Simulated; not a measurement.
# Simulated STM of Ni(110)-(2x1)-O, longbridge site, part 4 of 4

Aim: Tersoff-Hamann images and vacuum spectra of Ni(110)-(2x1)-O, longbridge site.

Plane-wave DFT, LDA, built-in PAW (the session's first sound run).

So far, work function, upper face (eV): step 2 (relaxation, LDA) 4.85; step 3 (band densities for the images, LDA) 4.85; step 4 (another functional: hamiltonian.xc = "r2scan") 4.39; step 5 (another functional: hamiltonian.xc = "rpbe") 4.24.

## (6) The same run with other settings

This step: plane-wave DFT, LDA, built-in PAW; Tersoff-Hamann images.

A run with a changed input: it repeats the earlier run that gave the images with kpoints.mp_grid.grid from [18, 12, 1] to [4, 3, 1]; its output block differs too.

input.yaml

```yaml
crystal:
  lattice:
    - [3.52, 0.0, 0.0]
    - [0.0, 4.9780317396, 0.0]
    - [0.0, 0.0, 22.7884637231]
  atoms:
    - { symbol: Ni, position: [0.0, 0.0, 0.3729957448], spin: 0.7 }
    - { symbol: Ni, position: [0.0, 0.5, 0.3729957448], spin: 0.7 }
    - { symbol: Ni, position: [0.5, 0.25, 0.4276070583], spin: 0.7 }
    - { symbol: Ni, position: [0.5, 0.75, 0.4276070583], spin: 0.7 }
    - { symbol: Ni, position: [0.0, 0.0, 0.4758974584], spin: 0.7 }
    - { symbol: Ni, position: [0.0, 0.5, 0.4757773321], spin: 0.7 }
    - { symbol: Ni, position: [0.5, 0.2547966869, 0.5322194727], spin: 0.7 }
    - { symbol: Ni, position: [0.5, 0.7452033131, 0.5322194727], spin: 0.7 }
    - { symbol: Ni, position: [0.0, 0.0, 0.5872047387], spin: 0.7 }
    - { symbol: Ni, position: [0.0, 0.5, 0.5764839011], spin: 0.7 }
    - { symbol: O, position: [0.5, 0.0, 0.5935616675] }
magnetization:
  spin_polarized: true
kpoints:
  mp_grid: { grid: [4, 3, 1] }
hamiltonian:
  xc: lda
scf:
  occupations: { method: fermi_dirac, width: 0.05 }
  convergence: { dr2_threshold: 1.0e-09 }
  n_extra_bands: 23
efield:
  axis: 3
  dipole_correction: true
  ramp_position: 0.97
  ramp_width: 0.06
output:
  band_densities: [{ e_range: [-0.4, 0] }, { e_range: [0, 0.4] }]
  write_potential: true
  write_density: true
  volumetric_format: npy
```

Run with:

```
$ dft run input.yaml --threads 8 --pin off --max-ram 12288MiB --backend cpu --events-out ev --progress --plain --runs-dir out
```

Numbers of over 12 decimals in the logs are rounded to 6 here.

The program printed:

```text
[...]
Crystal: 11 atoms, lattice volume = 399.315 Å³
Basis set: ecut = 420 eV, 7799 PW (Γ)
Bands: 116, of which v1, the nominal top of the filled ones, is band 93 counted from 1 (92 counted from 0)
Symmetry: 4 space group operations
k-points: 6 of 12
[...]
Starting moments: Σ|m| = 7 μB on 10 of 11 sites
[...]
SCF iter   1: F=—  HF=-58272.612821 eV  |F-HF|=—  |Δ(HF+E_count)|=         —  Δρ=4.12e-2 (↑2.48e-2 ↓4.12e-2)  dr2=1.51e1  dr2_m=1.78e0  M=8.491 μB ∫|m|=8.822 μB  β_m=1.00  ethr=3.10e-3  p=0.000 e·Å  D=3.85e-6 V/Å  ΔV_dip=-0.00 eV  dr2_dipole=1.89e-2  V_vac-E_F(+/−)=7.18/7.18 eV  ⟨swp⟩=10.3  Hψ=7460  notcnv=0  defer=38
[...]
SCF iter  19: F=-58282.177742 eV  HF=-58282.177742 eV  |F-HF|=7.28e-11  |Δ(HF+E_count)|=  4.73e-10  Δρ=1.04e-7 (↑4.41e-8 ↓1.04e-7)  dr2=7.30e-11  dr2_m=6.30e-12  M=6.186 μB ∫|m|=6.738 μB  ethr=1.00e-12  p=-0.005 e·Å  D=-2.22e-3 V/Å  ΔV_dip=0.05 eV  dr2_dipole=1.12e-13  V_vac-E_F(+/−)=4.82/4.77 eV  ⟨swp⟩=1.9  Hψ=3191  notcnv=0
SCF 1 converged in 19 iterations: F = -58282.177742 eV  dr2 = 7.30e-11
[...]
SCF converged after 19 iterations
Magnetization: 6.1859 μB (96.0930 up, 89.9070 down)
Absolute magnetization: 6.7434 μB (∫|ρ↑−ρ↓|, with the PAW one-centre terms)
[...]
Per-site moments (μB) at R_I (Å): [(0.739443, 0.967301), (0.794495, 0.966172), (0.660315, 0.983431), (0.660315, 0.983431), (0.682430, 0.967301), (0.701587, 0.946666), (0.510784, 0.778622), (0.510784, 0.778622), (0.287055, 0.728455), (0.677942, 0.946666), (0.100629, 0.728455)]
Free energy (F): -58282.177742 eV
[...]
Internal energy: -58282.041911 eV  (E = F + TS)
E sigma→0 (E₀):  -58282.109826 eV
Entropy (-TS):   -0.135831 eV (-12.348 meV/atom)
Fermi energy:    1.638696 eV
Dipole field:    D = -0.002223 V/Å  (p = -0.004906 e·Å, saw-weighted, corrected)
Work function:   Φ+ = 4.8169 eV   Φ− = 4.7662 eV
[...]
--- Band table (eV; the first three rows and the last of 12) ---
  k-point 0 ↑: bands = [... 89 lower, 1.0285, 1.1286, 1.1337, 1.1426, 1.1500, 1.2520, 1.3044, 1.9350, ... 19 higher]
  k-point 1 ↑: bands = [... 89 lower, 0.9169, 0.9656, 0.9836, 1.0209, 1.0966, 1.1733, 1.2836, 1.2975, ... 19 higher]
  k-point 2 ↑: bands = [... 89 lower, 1.0187, 1.0532, 1.1527, 1.1629, 1.1886, 1.3430, 1.4291, 2.2684, ... 19 higher]
  k-point 5 ↓: bands = [... 89 lower, 1.4832, 1.6792, 1.8456, 1.8592, 1.9067, 1.9720, 2.1096, 2.4233, ... 19 higher]
--- Band densities, each state counted as filled ---
  window                                       electrons  max residual (eV)  cut levels
  e_range: [-0.4, 0]                 1.916667 + 6.583333             2.7e-6           0
  e_range: [0, 0.4]                  0.916667 + 5.583333             7.3e-6           0
```

It took 35 s on 8 threads of Arm Neoverse N1, shared host; peak memory 2 GiB; 4.5 min of CPU time.

| quantity | this run | earlier run | difference |
| --- | --- | --- | --- |
| work function, upper face (eV) | 4.817 | 4.850 | -0.033 |
| work function, lower face (eV) | 4.766 | 4.781 | -0.015 |
| dipole along the normal (e·Å) | -0.004906 | -0.006694 | 0.0018 |
| total moment (μB) | 6.186 | 6.253 | -0.067 |
| decay constant at -0.4 V (Å⁻¹) | 1.312 | 1.304 | 0.0077 |
| corrugation at -0.4 V, setpoint from 3 Å (Å) | 0.2960 | 0.3525 | -0.056 |
| corrugation at -0.4 V, setpoint from 3 Å, polarised tip (Å) | 0.2537 | 0.3218 | -0.068 |
| decay constant at +0.4 V (Å⁻¹) | 1.140 | 1.166 | -0.026 |
| corrugation at +0.4 V, setpoint from 3 Å (Å) | 0.5529 | 0.4311 | 0.12 |

What moves beyond 0.01 in its unit (for the dipole 0.5 % and 5e-5 e·Å, for corrugations under 0.1 Å a tenth of their size): dipole along the normal (+0.00179 e·Å), corrugation at +0.4 V, setpoint from 3 Å (+0.122 Å), corrugation at -0.4 V, setpoint from 3 Å, polarised tip (-0.0681 Å), corrugation at -0.4 V, setpoint from 3 Å (-0.0564 Å) and total moment (-0.0669 μB), among others.

The change shows in the results, which are not taken further.

## (7) The same run with other settings: scf.mixing.algorithm = "broyden" and scf.mixing.beta = 0.5

Another changed input: it repeats the earlier run that gave the images with scf.mixing.algorithm to broyden and scf.mixing.beta to 0.5; its output block differs too.

input.yaml, as its differences from that of step 6:

```diff
@@ -20,3 +20,3 @@
 kpoints:
-  mp_grid: { grid: [4, 3, 1] }
+  mp_grid: { grid: [18, 12, 1] }
 hamiltonian:
@@ -27,2 +27,3 @@
   n_extra_bands: 23
+  mixing: { algorithm: broyden, beta: 0.5 }
 efield:
```

The program printed:

```text
[...]
Crystal: 11 atoms, lattice volume = 399.315 Å³
Basis set: ecut = 420 eV, 7799 PW (Γ)
Bands: 116, of which v1, the nominal top of the filled ones, is band 93 counted from 1 (92 counted from 0)
Symmetry: 4 space group operations
k-points: 70 of 216
[...]
Starting moments: Σ|m| = 7 μB on 10 of 11 sites
[...]
SCF iter   1: F=—  HF=-58268.795273 eV  |F-HF|=—  |Δ(HF+E_count)|=         —  Δρ=6.26e-2 (↑2.61e-2 ↓6.26e-2)  dr2=1.70e1  dr2_m=3.97e0  M=9.856 μB ∫|m|=10.216 μB  β_m=1.00  ethr=3.10e-3  p=0.000 e·Å  D=3.85e-6 V/Å  ΔV_dip=-0.00 eV  dr2_dipole=3.13e-2  V_vac-E_F(+/−)=6.35/6.35 eV  ⟨swp⟩=9.6  Hψ=83987  notcnv=0  defer=648
[...]
SCF iter  21: F=-58282.155102 eV  HF=-58282.155102 eV  |F-HF|=1.75e-10  |Δ(HF+E_count)|=   1.20e-9  Δρ=1.70e-7 (↑2.14e-8 ↓1.70e-7)  dr2=2.14e-10  dr2_m=2.16e-11  M=6.253 μB ∫|m|=6.807 μB  ethr=1.00e-12  p=-0.007 e·Å  D=-3.03e-3 V/Å  ΔV_dip=0.07 eV  dr2_dipole=1.60e-11  V_vac-E_F(+/−)=4.85/4.78 eV  ⟨swp⟩=2.1  Hψ=36530  notcnv=0
SCF 1 converged in 21 iterations: F = -58282.155102 eV  dr2 = 2.14e-10
[...]
SCF converged after 21 iterations
Magnetization: 6.2528 μB (96.1264 up, 89.8736 down)
Absolute magnetization: 6.8122 μB (∫|ρ↑−ρ↓|, with the PAW one-centre terms)
[...]
Per-site moments (μB) at R_I (Å): [(0.738855, 0.967301), (0.782565, 0.966172), (0.662778, 0.983431), (0.662778, 0.983431), (0.708999, 0.967301), (0.704378, 0.946666), (0.518229, 0.778622), (0.518229, 0.778622), (0.290366, 0.728455), (0.704684, 0.946666), (0.098632, 0.728455)]
Free energy (F): -58282.155102 eV
[...]
Internal energy: -58282.015661 eV  (E = F + TS)
E sigma→0 (E₀):  -58282.085381 eV
Entropy (-TS):   -0.139442 eV (-12.677 meV/atom)
Fermi energy:    1.618275 eV
Dipole field:    D = -0.003027 V/Å  (p = -0.006680 e·Å, saw-weighted, corrected)
Work function:   Φ+ = 4.8503 eV   Φ− = 4.7813 eV
[...]
--- Band table (eV; the first three rows and the last of 140) ---
  k-point 0 ↑: bands = [... 89 lower, 1.0032, 1.1077, 1.1116, 1.1208, 1.1279, 1.2278, 1.2727, 1.9144, ... 19 higher]
  k-point 1 ↑: bands = [... 89 lower, 1.0036, 1.0608, 1.0971, 1.1188, 1.1497, 1.2272, 1.2601, 1.8896, ... 19 higher]
  k-point 2 ↑: bands = [... 89 lower, 0.9841, 1.0102, 1.0706, 1.0910, 1.1676, 1.2378, 1.2379, 1.6551, ... 19 higher]
  k-point 69 ↓: bands = [... 89 lower, 1.4124, 1.6880, 1.8106, 1.8745, 1.9327, 2.0570, 2.0930, 2.5012, ... 19 higher]
--- Band densities, each state counted as filled ---
  window                                       electrons  max residual (eV)  cut levels
  e_range: [-0.4, 0]                 1.773148 + 6.481481             2.6e-6           0
  e_range: [0, 0.4]                  0.912037 + 5.986111             9.4e-6           0
```

Wall time 8.5 min (8 threads); peak memory 6.7 GiB.

Numbers from this step:

```
energy at zero smearing        : -58282.0854 eV
total moment                   : 6.253 μB
work function, upper face      : 4.850 eV
work function, lower face      : 4.781 eV
dipole along the normal        : -0.006680 e·Å
decay constant at -0.4 V       : 1.304 Å⁻¹
decay constant at +0.4 V       : 1.166 Å⁻¹
step between the vacuum levels : 0.06899 eV
```

Tip height over the top atom over a1 and a2. Constant current at the density 2.120e-05 e/Å^3, sample bias -0.4 V.

Ten even steps from '_' (2.84 Å) to '@' (3.19 Å):
```
@@@@@@%%%%##**++--::..........::--++**##%%%%@@@@
@@@@%%%%##**++==--::..______..::--==++**##%%%%@@
%%%%####**++==--::..__________..::--==++**####%%
####****++====--::..__________..::--====++****##
****++++++==--::....__________....::--==++++++**
++++++++====--::::....______....::::--====++++++
++++++++====----::..............::----====++++++
++++++++====----::::::......::::::----====++++++
++++++++====----::::::......::::::----====++++++
++++++++====----::::::......::::::----====++++++
++++++++====----::..............::----====++++++
++++++++====--::::....______....::::--====++++++
****++++++==--::....__________....::--==++++++**
####****++====--::..__________..::--====++****##
%%%%####**++==--::..__________..::--==++**####%%
@@@@%%%%##**++==--::..______..::--==++**##%%%%@@
@@@@@@%%%%##**++--::..........::--++**##%%%%@@@@
@@@@@@@@%%##**++==::::......::::==++**##%%@@@@@@
```
Columns: a1 from 0 to 0.958; rows upwards: a2 from 0 to 0.944.

Tip height over the top atom over a1 and a2. Constant current at the density 1.957e-05 e/Å^3, sample bias -0.4 V, tip polarisation 0.4 along the up spin.

Ten even steps from '0' (2.85 Å) to '9' (3.17 Å):
```
999877543221112234577899
998876543211011234567889
887765432110001123456778
777655432100000123455677
666554321100000112345566
665554322100000122345556
665554332110001123345556
665554332211111223345556
665554432211111223445556
665554332211111223345556
665554332110001123345556
665554322100000122345556
666554321100000112345566
777655432100000123455677
887765432110001123456778
998876543211011234567889
999877543221112234577899
999887643221112234678899
```
Columns: a1 from 0 to 0.958; rows upwards: a2 from 0 to 0.944.

Tip height over the top atom over a1 and a2. Constant current at the density 3.678e-05 e/Å^3, sample bias +0.4 V.

Ten even steps from '0' (2.74 Å) to '9' (3.17 Å):
```
777665432100000123456677
777665432100000123456677
777665432210001223456677
777766543221112234566777
888776554332223345567788
888877655443334455677888
999887766544444566778899
999988776555555567788999
999998776655555667789999
999988776555555567788999
999887766544444566778899
888877655443334455677888
888776554332223345567788
777766543221112234566777
777665432210001223456677
777665432100000123456677
777665432100000123456677
777665432100000123456677
```
Columns: a1 from 0 to 0.958; rows upwards: a2 from 0 to 0.944.

Tip height over the top atom over a1 and a2. Constant current at the density 3.457e-05 e/Å^3, sample bias +0.4 V, tip polarisation 0.4 along the up spin.

Values in Å, 12 rows by 16 columns, each cell a mean:
```
3.07 3.06 3.03 2.98 2.92 2.86 2.80 2.76 2.75 2.77 2.82 2.88 2.95 3.00 3.04 3.06
3.07 3.06 3.03 2.99 2.93 2.88 2.81 2.78 2.77 2.79 2.84 2.89 2.96 3.00 3.04 3.06
3.08 3.08 3.05 3.02 2.96 2.92 2.87 2.84 2.83 2.84 2.89 2.93 2.99 3.03 3.06 3.08
3.11 3.10 3.08 3.05 3.00 2.97 2.92 2.90 2.89 2.90 2.94 2.98 3.02 3.06 3.09 3.11
3.14 3.14 3.11 3.09 3.05 3.02 2.98 2.96 2.95 2.96 2.99 3.02 3.07 3.10 3.12 3.14
3.16 3.15 3.13 3.10 3.07 3.03 3.00 2.98 2.97 2.98 3.01 3.04 3.08 3.11 3.14 3.15
3.15 3.14 3.12 3.09 3.06 3.02 2.98 2.96 2.96 2.97 3.00 3.03 3.07 3.10 3.13 3.14
3.12 3.12 3.09 3.07 3.02 2.99 2.95 2.92 2.92 2.93 2.96 3.00 3.04 3.07 3.10 3.12
3.09 3.08 3.06 3.02 2.97 2.93 2.88 2.85 2.84 2.86 2.90 2.94 3.00 3.03 3.07 3.09
3.07 3.06 3.03 3.00 2.94 2.89 2.83 2.80 2.79 2.80 2.85 2.90 2.97 3.01 3.05 3.07
3.07 3.06 3.03 2.99 2.92 2.86 2.80 2.76 2.75 2.77 2.82 2.88 2.95 3.00 3.04 3.06
3.07 3.06 3.03 2.98 2.92 2.86 2.79 2.76 2.74 2.76 2.82 2.87 2.95 3.00 3.04 3.06
```
Columns: a1 from 0 to 0.958; rows upwards: a2 from 0 to 0.944.

| quantity | this run | earlier run | difference |
| --- | --- | --- | --- |
| work function, upper face (eV) | 4.850 | 4.850 | -6.4e-5 |
| work function, lower face (eV) | 4.781 | 4.781 | 7.8e-5 |
| dipole along the normal (e·Å) | -0.006680 | -0.006694 | 1.4e-5 |
| total moment (μB) | 6.253 | 6.253 | -3.2e-6 |
| decay constant at -0.4 V (Å⁻¹) | 1.304 | 1.304 | -4.6e-6 |
| corrugation at -0.4 V, setpoint from 3 Å (Å) | 0.3525 | 0.3525 | 8.4e-7 |
| corrugation at -0.4 V, setpoint from 3 Å, polarised tip (Å) | 0.3218 | 0.3218 | 9.4e-7 |
| decay constant at +0.4 V (Å⁻¹) | 1.166 | 1.166 | -6.9e-7 |
| corrugation at +0.4 V, setpoint from 3 Å (Å) | 0.4311 | 0.4311 | -7.7e-8 |

Nothing in the table moves by 0.01 in its unit (for the dipole 0.5 % and 5e-5 e·Å). The run took 21 SCF cycles against 19.

## (8) Summary of results

```json
{
 "work function": "4.85 eV",
 "filled states, sample bias -0.05 V, setpoint the mean density at 3 Å": "corrugation 0.52 Å, highest over Ni",
 "filled states, sample bias -0.05 V, setpoint the mean density at 4.5 Å": "corrugation 0.37 Å, highest over Ni",
 "filled states, sample bias -0.4 V, setpoint the mean density at 3 Å": "corrugation 0.35 Å, highest over Ni",
 "filled states, sample bias -0.4 V, setpoint the mean density at 4.5 Å": "corrugation 0.17 Å, highest over Ni",
 "filled states, sample bias -1.2 V, setpoint the mean density at 3 Å": "corrugation 0.42 Å, highest over Ni",
 "filled states, sample bias -1.2 V, setpoint the mean density at 4.5 Å": "corrugation 0.22 Å, highest over Ni",
 "empty states, sample bias +0.05 V, setpoint the mean density at 3 Å": "corrugation 0.36 Å, highest over Ni",
 "empty states, sample bias +0.05 V, setpoint the mean density at 4.5 Å": "corrugation 0.23 Å, highest over Ni",
 "empty states, sample bias +0.4 V, setpoint the mean density at 3 Å": "corrugation 0.43 Å, highest over Ni",
 "empty states, sample bias +0.4 V, setpoint the mean density at 4.5 Å": "corrugation 0.22 Å, highest over Ni",
 "empty states, sample bias +1.2 V, setpoint the mean density at 3 Å": "corrugation 0.50 Å, highest over Ni",
 "empty states, sample bias +1.2 V, setpoint the mean density at 4.5 Å": "corrugation 0.26 Å, highest over Ni"
}
```

What this shows: The bright spots lie over Ni in the filled states and over Ni in the empty states, with corrugations from 0.17 to 0.52 Å. Between 3 and 5 Å the density falls as exp(−2κz) with κ from 1.11 to 1.34 Å⁻¹, so the current drops by a factor of 9.2 to 14 per ångström. A spin-polarised tip changes the corrugation; over all biases run the largest change is from 0.52 to 0.45 Å. Windows of 0.1 eV or less hold few states of the mesh, so their images are sensitive to sampling. The Tersoff-Hamann model takes an s-wave tip and leaves out forces between tip and sample. The in-plane cell was held at the value typed in, not relaxed. The magnetic order is the one reached from the typed start; other orders were not compared.

[Logs are printed without paths, hosts, clocks, repeated set-up lines and the standing remarks that a program may print on its own settings, such as how far it seeks lower states.]

[Hosts, paths, dates, database ids (printed as entryN), source tags and the programs' standing remarks are cut or masked in the printed files.]
